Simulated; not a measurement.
# The stack of 1T-PtSe2 under 1T-PbSeTe, upper layer turned by 180° between two gates

How do the bands of the stack of 1T-PtSe2 under 1T-PbSeTe, upper layer turned by 180° follow a displacement field between two gates?

Method: plane-wave DFT, PBE-D3(BJ), built-in PAW, in the first sound run; inputs show where later runs differ.

Most raw output is cut from this account.

### Step 1. The structure

The cell holds 6 atoms: 3 Se, 1 Pt, 1 Te and 1 Pb. Its edges and angles: a = 3.750 Å, b = 3.750 Å, c = 26.421 Å, α = 90.0°, β = 90.0°, γ = 120.0°. Regions: layer 1: 1T-PtSe2, 3 atoms (2 Se and 1 Pt); layer 2: 1T-PbSeTe, 3 atoms (1 Te, 1 Pb and 1 Se). Vacuum lies along c.

### Step 2. Relaxing the slab

The starting cell is a guess, so the in-plane lattice and the atoms are relaxed first, with the slab cut off from its images along the normal. The program lengthens the vector along the normal by itself, so c and the volume that it reports differ from the typed ones.

The input, input.yaml:

```yaml
crystal:
  lattice:
    - [3.749971, 0.0, 0.0]
    - [-1.8749855, 3.2475701495, 0.0]
    - [0.0, 0.0, 26.4210508988]
  atoms:
    - { symbol: Se, position: [0.6666666667, 0.3333333333, 0.3406374725] }
    - { symbol: Pt, position: [0.0, 0.0, 0.3835524536] }
    - { symbol: Se, position: [0.3333333333, 0.6666666667, 0.4264674346] }
    - { symbol: Te, position: [0.6666666667, 0.3333333333, 0.5475829804] }
    - { symbol: Pb, position: [0.3333333333, 0.6666666667, 0.6095257977] }
    - { symbol: Se, position: [0.0, 0.0, 0.6593625275] }
  periodic: [true, true, false]
kpoints:
  mp_grid: { grid: [12, 12, 1] }
hamiltonian:
  xc: pbe
  dispersion: d3bj
scf:
  occupations: { method: fermi_dirac, width: 0.05 }
  convergence: { dr2_threshold: 1.0e-09 }
relax:
  f_tol: 0.004
  max_steps: 90
  cell: {}
output:
  write_potential: true
  write_density: true
  volumetric_format: npy
```

Started as:

```console
> dft run input.yaml --threads 4 --pin off --max-ram 6144MiB --backend cpu --events-out ev --progress --plain --runs-dir out
```

It took 2 min on 4 threads of Intel Xeon 6975P-C (Granite Rapids), shared host; peak memory 1.3 GiB.

Relaxation path:

```csv
step,energy less that of the first step (eV),largest force component (eV/Å),volume (Å³)
1,0.0000,5.0734,494.95
2,-1.8000,2.3716,504.37
3,-2.4296,1.1491,509.11
4,-2.6089,0.5999,517.21
5,-2.6809,0.2648,519.92
6,-2.6899,0.0502,515.07
7,-2.6912,0.0724,512.05
8,-2.6920,0.0294,510.57
9,-2.6921,0.0076,510.56
10,-2.6921,0.0007,510.37
11*,-2.6928,0.0006,510.37
```

Relaxation steps marked * repeat the geometry before them on a plane-wave basis chosen anew for their cell, so energy and pressure can jump there.

Forces are held to the 6 operations that the run works with; a distortion that breaks them can't arise in this run.

```csv
cell as run,before,after,change
a (Å),3.750,3.808,+1.5 %
b (Å),3.750,3.808,+1.5 %
```

The atoms that moved most (Å, along periodic axes as changes of fractional coordinates times the final cell, across vacuum about the mean position):

```csv
atom,dx,dy,dz,length
Te4,0.000,0.000,-0.677,0.677
Se6,0.000,0.000,0.562,0.562
Pb5,0.000,0.000,0.178,0.178
Se1,0.000,0.000,-0.156,0.156
Se3,0.000,0.000,0.123,0.123
Pt2,0.000,0.000,-0.030,0.030
```

Final coordinates:

```xyz
6
Lattice="3.8079 0.0000 0.0000 -1.9040 3.2978 0.0000 0.0000 0.0000 40.6421" Properties=species:S:1:pos:R:3
Se    1.9040    1.0993    8.8443
Pt    0.0000    0.0000   10.1034
Se    0.0000    2.1985   11.3908
Te    1.9040    1.0993   13.7907
Pb    0.0000    2.1985   16.2824
Se    0.0000    0.0000   17.9830
```

Numbers from this step:

| Item | Value |
| --- | --- |
| energy at zero smearing | -47819.7623 eV |

The lattice constant a goes from 3.750 to 3.808 Å.

### Step 3. Gated layer, displacement field 0

The slab is cut off from its images along the normal. Two sheets of opposite charge stand for the gates, so the stack stays neutral in a displacement field; barriers ahead of the sheets keep electrons from leaking to them. The uncharged case sets the zero.

The cell differs from the one that the last finished run ended in (c 40.642 → 47.539 Å).

The input, input.yaml:

```yaml
crystal:
  lattice:
    - [3.8079361189, 0.0, 0.0]
    - [-1.9039680595, 3.297769415, 0.0]
    - [0.0, 0.0, 47.5386106375]
  atoms:
    - { symbol: Se, position: [0.6666666667, 0.3333333333, 0.4038822284] }
    - { symbol: Pt, position: [0.0, 0.0, 0.43036763] }
    - { symbol: Se, position: [0.3333333333, 0.6666666667, 0.4574478003] }
    - { symbol: Te, position: [0.6666666667, 0.3333333333, 0.5079323933] }
    - { symbol: Pb, position: [0.3333333333, 0.6666666667, 0.5603465085] }
    - { symbol: Se, position: [0.0, 0.0, 0.5961177716] }
  periodic: [true, true, false]
  symmetry: { detect: true }
kpoints:
  mp_grid: { grid: [24, 24, 1] }
  band_path:
    path: [[0, 0, 0], [0.5, 0, 0], [0.33333333, 0.33333333, 0], [0, 0, 0]]
    npoints: 16
hamiltonian:
  xc: pbe
  dispersion: d3bj
scf:
  occupations: { method: fermi_dirac, width: 0.02585 }
  convergence: { dr2_threshold: 1.0e-10 }
output:
  forces: true
  eigenvalues: true
  dos: { projected: true, e_range: [-3, 3], de: 0.01 }
  write_potential: true
  write_density: true
  volumetric_format: npy
  elf: true
external_charges:
  - { charge: 0, barrier: 10, axis: 3, height: 31.839, sigma: 0.25 }
  - { charge: 0, barrier: 10, axis: 3, height: 15.7, sigma: 0.25 }
```

Run time: 74 s. Hardware: 4 threads; peak memory 2.4 GiB; 3.8 min of CPU time.

This step gave:

```
energy at zero smearing                                                             : -47819.7547 eV
potential beyond the upper barrier and gate, less the barrier, from the Fermi level : 5.558 eV
```

Running mean over a fixed 2.5 Å (it still follows the layers) of the planar mean; beyond a gate it holds the 10 eV model barrier. Table of electron's electrostatic potential energy less the Fermi level by z:

```csv
z (Å),electron's electrostatic potential energy less the Fermi level (eV)
4,15.1
5,15.1
6,15.1
7,15.1
8,15.1
9,15.1
10,15.1
11,15.1
12,15.1
13,15.1
14,15.1
15,12.9
16,8.91
17,5.10
18,2.21
19,-2.74
20,-7.69
21,-7.59
22,-3.02
23,-0.556
24,-0.366
25,-1.28
26,-4.52
27,-5.77
28,-3.26
29,1.11
30,4.18
31,7.18
32,11.2
33,14.9
34,15.6
35,15.6
36,15.6
37,15.6
38,15.6
39,15.6
40,15.6
41,15.6
42,15.6
43,15.6
```

The density of states has structure finer than the step of the table below, so its rows give means over 0.2 eV, whole bins alone (the curve runs from -3 to 2 eV). Peaks (eV: height): -2.79: 22.4, -2.62: 9.91, -2.41: 9.06, -1.79: 9.22, -0.29: 8.35, 1.29: 13.7, 1.58: 9.24.

The density of states by energy, zero at the Fermi level; means over each step:

energy (eV), density of states (states/eV a cell) and a bar:
```
     -2.8       11.2 ##############################
     -2.6        7.2 ###################
     -2.4        5.2 #############
     -2.2        4.3 ##########
     -2.0        6.0 ###############
     -1.8        6.1 ###############
     -1.6        4.9 ############
     -1.4        5.0 ############
     -1.2        4.8 ############
     -1.0        5.4 #############
     -0.8        3.9 #########
     -0.6        2.8 ######
     -0.4        4.6 ###########
     -0.2        5.0 ############
      0.0        2.8 ######
      0.2        2.5 #####
      0.4        2.9 ######
      0.6        1.8 ###
      0.8        0.9 #
      1.0        0.6 
      1.2        2.1 ####
      1.4        5.0 ############
      1.6        6.6 #################
      1.8        3.4 ########
```

Projected DOS per atom over height of the atomic layer and energy from the Fermi level. Layers: Se Pt Se Te Pb Se from below.

Ten even steps from '0' (0.0 states/eV) to '9' (4.7 states/eV), each cell a mean:
```
212000
333000
223000
111000
000000
000100
000200
000201
000200
100401
100303
000101
211101
212102
111102
111102
121203
121113
121101
121212
171212
091111
```
Columns: height of the atomic layer (Å) from 19.2 to 28.3 (not evenly spaced); rows upwards: energy from the Fermi level (eV) from -2.98 to 1.97.

Electronic bands along the path, in eV, zero at the Fermi level:

```csv
point,band 45,band 46,band 47,band 48,band 49,band 50,band 51,band 52
Γ,-0.21,-0.21,0.87,0.92,0.92,2.23,2.23,3.67
halfway,-1.05,-0.89,-0.29,0.22,0.30,1.29,1.91,3.23
M,-2.28,-1.46,-1.26,-0.37,-0.19,1.63,2.06,2.66
halfway,-2.30,-1.79,-1.36,-0.60,-0.33,1.40,1.71,3.06
K,-1.79,-1.79,-1.63,-1.14,-0.32,1.35,1.42,3.18
halfway,-1.39,-1.04,-0.80,-0.01,0.52,1.14,1.70,3.53
Γ,-0.21,-0.21,0.87,0.92,0.92,2.23,2.23,3.67
```

Electrostatic potential energy in the ca plane at fractional y = 0.000, with atoms of Pt and Se within 0.2 Å of it. With pseudopotentials it is smooth inside the atoms' cores, unlike the true potential.

Ten even steps from '0' (-45 eV) to '9' (10 eV), each cell a mean:
```
99988888888773000047788888787777776445536788
99988888888775200267778777777777777533357788
99988888887777655677777777777777777766677888
99988888877777777777777776667776666777788888
99988888877666777766677765567776556777888888
99988888877666777766777766567776666777888888
99988888877777766777777776677777667777778888
99988888887776422567777777777777777654467888
99988888888774000057788877777777776444446788
99988888888763000047788888888777776356536788
```
Columns run along c (16.0 Å, from fractional 0.31 to 0.65 of the cell; values clipped at the 3rd and 97th percentile), rows up along a (3.8 Å). Atoms in or near the plane, at fractional coordinates: Pt at (0.43, 0.00), Se at (0.60, 0.00).

Valence density in the ca plane at fractional y = 0.000, with atoms of Pt and Se within 0.2 Å of it. It is the smooth field of the valence electrons, not physical close to the nuclei.

Values in e/Å³, 6 rows by 16 columns, each cell a mean:
```
 0  0  0  0  0  6  3  0  0  0  0  0  0  9  1  0
 0  0  0  0  0  1  0  0  0  0  0  0  0  0  0  0
 0  0  0  0  0  0  0  0  0  0  0  0  0  0  0  0
 0  0  0  0  0  0  0  0  0  0  0  0  0  0  0  0
 0  0  0  0  0  2  1  0  0  0  0  0  0  1  0  0
 0  0  0  0  0  8  4  0  0  0  0  0  0 15  2  0
```
Columns run along c (16.0 Å, from fractional 0.31 to 0.65 of the cell), rows up along a (3.8 Å). Atoms in or near the plane, at fractional coordinates: Pt at (0.43, 0.00), Se at (0.60, 0.00).

ELF in the ca plane at fractional y = 0.000, with atoms of Pt and Se within 0.2 Å of it. It is the smooth field of the valence electrons, not physical close to the nuclei.

Ten even steps from '0' (0.00) to '9' (0.70), each cell a mean:
```
00000000000000000002358998642000111110001479
00000000000000000012345786432101244421112369
00000000000000001245554444454212578753233347
00000000000000013678875334677534788874344433
00000000000000125899885324788635888875345543
00000000000000125789875324788634888874345443
00000000000000012467764334566423788863234445
00000000000000000123444564443112466542122358
00000000000000000002346997532000122211001379
00000000000000000002469999742000011100001489
```
Columns run along c (16.0 Å, from fractional 0.25 to 0.59 of the cell), rows up along a (3.8 Å). Atoms in or near the plane, at fractional coordinates: Pt at (0.43, 0.00).

There is no gap.

### Step 4. Gated layer, displacement field 1.81 V/nm

input.yaml, as its differences from that of step 3:

```diff
@@ -28,3 +28,2 @@
   eigenvalues: true
-  dos: { projected: true, e_range: [-3, 3], de: 0.01 }
   write_potential: true
@@ -32,5 +31,6 @@
   volumetric_format: npy
-  elf: true
 external_charges:
   - { charge: 0, barrier: 10, axis: 3, height: 31.839, sigma: 0.25 }
+  - { charge: -0.012558, axis: 3, height: 33.339, sigma: 0.5 }
   - { charge: 0, barrier: 10, axis: 3, height: 15.7, sigma: 0.25 }
+  - { charge: 0.012558, axis: 3, height: 14.2, sigma: 0.5 }
```

Elapsed: 74 s, on 4 threads; peak memory 2.1 GiB; 4 min of CPU time.

This step gave:

* energy at zero smearing: -47819.7409 eV
* potential beyond the upper barrier and gate, less the barrier, from the Fermi level: 6.274 eV

Electronic bands along the path, in eV, zero at the Fermi level:

```csv
point,band 45,band 46,band 47,band 48,band 49,band 50,band 51,band 52
Γ,-0.20,-0.20,0.88,0.92,0.92,2.22,2.22,3.66
halfway,-1.06,-0.88,-0.30,0.22,0.30,1.29,1.90,3.25
M,-2.29,-1.46,-1.26,-0.37,-0.19,1.61,2.05,2.67
halfway,-2.30,-1.80,-1.36,-0.60,-0.33,1.39,1.70,3.07
K,-1.80,-1.79,-1.63,-1.15,-0.32,1.34,1.41,3.19
halfway,-1.39,-1.05,-0.80,-0.02,0.53,1.12,1.69,3.55
Γ,-0.20,-0.20,0.88,0.92,0.92,2.22,2.22,3.66
```

There is no gap.

Of the bands kept, 3 cross the Fermi level on this path.

### Step 5. Gated layer, displacement field -1.81 V/nm

input.yaml, as its differences from that of step 4:

```diff
@@ -33,4 +33,4 @@
   - { charge: 0, barrier: 10, axis: 3, height: 31.839, sigma: 0.25 }
-  - { charge: -0.012558, axis: 3, height: 33.339, sigma: 0.5 }
+  - { charge: 0.012558, axis: 3, height: 33.339, sigma: 0.5 }
   - { charge: 0, barrier: 10, axis: 3, height: 15.7, sigma: 0.25 }
-  - { charge: 0.012558, axis: 3, height: 14.2, sigma: 0.5 }
+  - { charge: -0.012558, axis: 3, height: 14.2, sigma: 0.5 }
```

The job ended after 78 s (4 threads; peak memory 2.1 GiB; 4.2 min of CPU time).

There is no gap.

### Step 6. Gated layer, displacement field 3.62 V/nm

input.yaml, as its differences from that of step 5:

```diff
@@ -33,4 +33,4 @@
   - { charge: 0, barrier: 10, axis: 3, height: 31.839, sigma: 0.25 }
-  - { charge: 0.012558, axis: 3, height: 33.339, sigma: 0.5 }
+  - { charge: -0.025115, axis: 3, height: 33.339, sigma: 0.5 }
   - { charge: 0, barrier: 10, axis: 3, height: 15.7, sigma: 0.25 }
-  - { charge: -0.012558, axis: 3, height: 14.2, sigma: 0.5 }
+  - { charge: 0.025115, axis: 3, height: 14.2, sigma: 0.5 }
```

Wall time 72 s (4 threads); peak memory 2.1 GiB; 4 min of CPU time.

There is no gap.

### Step 7. Gated layer, displacement field -3.62 V/nm

input.yaml, as its differences from that of step 6:

```diff
@@ -28,2 +28,3 @@
   eigenvalues: true
+  dos: { projected: true, e_range: [-3, 3], de: 0.01 }
   write_potential: true
@@ -31,6 +32,7 @@
   volumetric_format: npy
+  elf: true
 external_charges:
   - { charge: 0, barrier: 10, axis: 3, height: 31.839, sigma: 0.25 }
-  - { charge: -0.025115, axis: 3, height: 33.339, sigma: 0.5 }
+  - { charge: 0.025115, axis: 3, height: 33.339, sigma: 0.5 }
   - { charge: 0, barrier: 10, axis: 3, height: 15.7, sigma: 0.25 }
-  - { charge: 0.025115, axis: 3, height: 14.2, sigma: 0.5 }
+  - { charge: -0.025115, axis: 3, height: 14.2, sigma: 0.5 }
```

It took 71 s on 4 threads; peak memory 2.3 GiB; 4 min of CPU time.

The density of states has structure finer than the step of the table below, so its rows give means over 0.2 eV, whole bins alone (the curve runs from -3 to 2 eV). Peaks (eV: height): -2.79: 22.4, -2.62: 10.3, -1.76: 10.6, -0.38: 12.7, -0.30: 8.58, 1.31: 14.2, 1.65: 10.8.

Density of states against energy, zero at the Fermi level; means over each step:

energy (eV), density of states (states/eV a cell) and a bar:
```
     -2.8       11.2 ##############################
     -2.6        7.4 ###################
     -2.4        4.9 ############
     -2.2        4.3 ##########
     -2.0        6.3 ################
     -1.8        5.8 ###############
     -1.6        4.9 ############
     -1.4        4.9 ############
     -1.2        4.8 ############
     -1.0        5.1 #############
     -0.8        4.3 ##########
     -0.6        2.9 #######
     -0.4        5.5 ##############
     -0.2        4.8 ############
      0.0        2.8 ######
      0.2        2.5 #####
      0.4        2.9 #######
      0.6        1.7 ###
      0.8        0.9 #
      1.0        0.6 
      1.2        1.2 ##
      1.4        5.7 ##############
      1.6        6.8 ##################
      1.8        3.5 ########
```

There is no gap.

### Step 8. Gated layer, displacement field 5.43 V/nm

input.yaml, as its differences from that of step 7:

```diff
@@ -35,4 +35,4 @@
   - { charge: 0, barrier: 10, axis: 3, height: 31.839, sigma: 0.25 }
-  - { charge: 0.025115, axis: 3, height: 33.339, sigma: 0.5 }
+  - { charge: -0.037673, axis: 3, height: 33.339, sigma: 0.5 }
   - { charge: 0, barrier: 10, axis: 3, height: 15.7, sigma: 0.25 }
-  - { charge: -0.025115, axis: 3, height: 14.2, sigma: 0.5 }
+  - { charge: 0.037673, axis: 3, height: 14.2, sigma: 0.5 }
```

Wall time 73 s (4 threads); peak memory 2.4 GiB.

There is no gap.

### Step 9. The series together

This step: plane-wave DFT, PBE-D3(BJ), built-in PAW; response to a displacement field between two gates.

The potential behind each gate is read from every run and counted from the uncharged case.

Numbers from this step:

```yaml
electrostatic_distance_between_the_gates: 7.889 Å
geometric_distance_between_the_gates: 19.14 Å
```

(Part 1 of 2 ends here.)

[Logs are printed without paths, hosts, clocks, repeated set-up lines and the standing remarks that a program may print on its own settings, such as how far it seeks lower states.]

[Hosts, paths, dates, database ids (printed as entryN), source tags and the programs' standing remarks are cut or masked in the printed files.]

[Maps of the electrostatic potential energy from the program leave out the sawtooth potential of an applied field or a dipole correction, so their vacuum need not be flat; planar profiles and work functions include it.]
